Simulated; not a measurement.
## 1T-ZrS2 bilayer (AB) in a perpendicular field

Aim: how the 1T-ZrS2 bilayer (AB) screens a field along its normal, and what the field does to its bands. A positive field points along +c.

Program: an electronic-structure code. Level of theory: plane-wave DFT, PBEsol-D3(BJ), built-in PAW (set soft_1); PAW set soft_1, in the first sound run; inputs show where later runs differ. Results are calculated unless marked as measured.

**1. The structure**

The cell holds 6 atoms: 4 S and 2 Zr. Its edges and angles: a = 3.680 Å, b = 3.680 Å, c = 49.602 Å, α = 90.0°, β = 90.0°, γ = 120.0°. Regions: layer 1: 1T-ZrS2, 3 atoms (2 S and 1 Zr); layer 2: 1T-ZrS2, 3 atoms (2 S and 1 Zr). Vacuum lies along c.

**2. Relaxation**

The starting cell is a guess, so the in-plane lattice and the atoms are relaxed first, with the slab cut off from its images along the normal.

Input file input.yaml:

```yaml
crystal:
  lattice:
    - [3.68, 0.0, 0.0]
    - [-1.84, 3.1869734859, 0.0]
    - [0.0, 0.0, 49.6016082617]
  atoms:
    - { symbol: S, position: [0.6666666667, 0.3333333333, 0.4062368279] }
    - { symbol: Zr, position: [0.0, 0.0, 0.4379979365] }
    - { symbol: S, position: [0.3333333333, 0.6666666667, 0.4697590451] }
    - { symbol: S, position: [0.0, 0.0, 0.5302409549] }
    - { symbol: Zr, position: [0.3333333333, 0.6666666667, 0.5620020635] }
    - { symbol: S, position: [0.6666666667, 0.3333333333, 0.5937631721] }
  periodic: [true, true, false]
kpoints:
  mp_grid: { grid: [12, 12, 1] }
hamiltonian:
  xc: pbesol
  dispersion: d3bj
  pseudopotentials: { kind: paw, paw: { folder: soft_1 }, xc_functional: pbe }
scf:
  occupations: { method: fermi_dirac, width: 0.05 }
  convergence: { dr2_threshold: 1.0e-09 }
relax:
  f_tol: 0.004
  max_steps: 90
  cell: {}
output:
  write_potential: true
  write_density: true
  volumetric_format: npy
```

Command:

```bash
> dft run input.yaml --threads 4 --pin off --max-ram 6144MiB --backend cpu --events-out ev --progress --plain --runs-dir out
```

The runs that follow: single point, field 0; single point, field 0.1 V/Å; single point, field -0.1 V/Å; single point, field 0.5 V/Å; atoms held, field -0.3 V/Å; response, atoms held; field on, atoms free, field 0.1 V/Å; field on, atoms free, field -0.1 V/Å; response, atoms relaxed; same geometry, cutoff 420 eV, functional LDA; same geometry, cutoff 420 eV, functional LDA (run 2); response at this level; same geometry, cutoff 420 eV, functional PBE; same geometry, cutoff 420 eV, functional PBE (run 2); same geometry, cutoff 500 eV, functional r2SCAN; same geometry, cutoff 500 eV, functional r2SCAN (run 2); same geometry, cutoff 420 eV, functional HSE06; same geometry, cutoff 420 eV, functional HSE06 (run 2); the series together; varying the input; the same run with other settings: scf.n_extra_bands = 2. Settings of the main run: cutoff 420 eV, 18×18×1 k-mesh, smearing width 0.05 eV, 2 layers, stack 1T-ZrS2 bilayer (AB), PAW set soft 1.

Q: Predict the equivalent conductor thickness, atoms held.

The induced dipole equals that of a perfect conductor 9.65 Å thick, while the outer atoms lie 8.63 Å apart; an out-of-plane ε follows only once a thickness t is chosen, by 1 − 1/ε = 9.65 Å / t. The gap goes from 0.70 eV to 0.46 eV at 0.5 V/Å. Letting the atoms follow the field adds 0.27 Å to the equivalent conductor thickness: the ionic part of the response.

```
gap without field                             : 0.705 eV
ionisation energy, upper face                 : 6.28 eV
electron affinity, upper face                 : 5.58 eV
equivalent conductor thickness, atoms held    : 9.65 Å
equivalent conductor thickness, atoms relaxed : 9.92 Å
equivalent conductor thickness, LDA           : 9.70 Å
equivalent conductor thickness, PBE           : 9.62 Å
equivalent conductor thickness, r2SCAN        : 9.46 Å
equivalent conductor thickness, HSE06         : 9.38 Å
```

With the field reversed the gap is 0.59 eV at -0.3 V/Å. Semilocal functionals give gaps that are too small, and excitons are not included. Spin-orbit coupling is left out. With this functional, D3(BJ) tends to leave the relaxed cell short of measured lattice constants, by some per cent.

Wall times in the study that this comes from, which may hold more runs than are used here (ZrS2, 6 atoms), all on 4 threads of Arm Neoverse V1, shared host:

| run | level | k-mesh | cutoff | runs | wall time |
| --- | --- | --- | --- | --- | --- |
| cell relaxation | PBEsol-D3(BJ) | 12×12×1 | 420 eV | 1 | 73 s |
| SCF, bands and DOS | PBEsol-D3(BJ) | 18×18×1 | 420 eV | 2 | 34 s each |
| SCF and bands | PBEsol-D3(BJ) | 18×18×1 | 420 eV | 3 | 19 to 23 s each |
| relaxation of atoms | PBEsol-D3(BJ) | 12×12×1 | 420 eV | 2 | 29 to 30 s each |
| SCF | LDA | 6×6×1 | 420 eV | 2 | 2.6 to 2.7 s each |
| SCF | PBE | 6×6×1 | 420 eV | 2 | 2.9 s each |
| SCF | r2SCAN | 6×6×1 | 500 eV | 2 | 7.9 to 8 s each |
| SCF | HSE06 | 6×6×1 | 420 eV | 2 | 38 to 39 s each |
| SCF and bands (altered settings) | PBEsol-D3(BJ) | 18×18×1 | 350 eV | 1 | 15 s |
| SCF and bands (altered settings) | PBEsol-D3(BJ) | 18×18×1 | 420 eV | 1 | 17 s |

[Logs are printed without paths, hosts, clocks, repeated set-up lines and the standing remarks that a program may print on its own settings, such as how far it seeks lower states.]

[Hosts, paths, dates, database ids (printed as entryN), source tags and the programs' standing remarks are cut or masked in the printed files.]

[Maps of the electrostatic potential energy from the program leave out the sawtooth potential of an applied field or a dipole correction, so their vacuum need not be flat; planar profiles and work functions include it.]
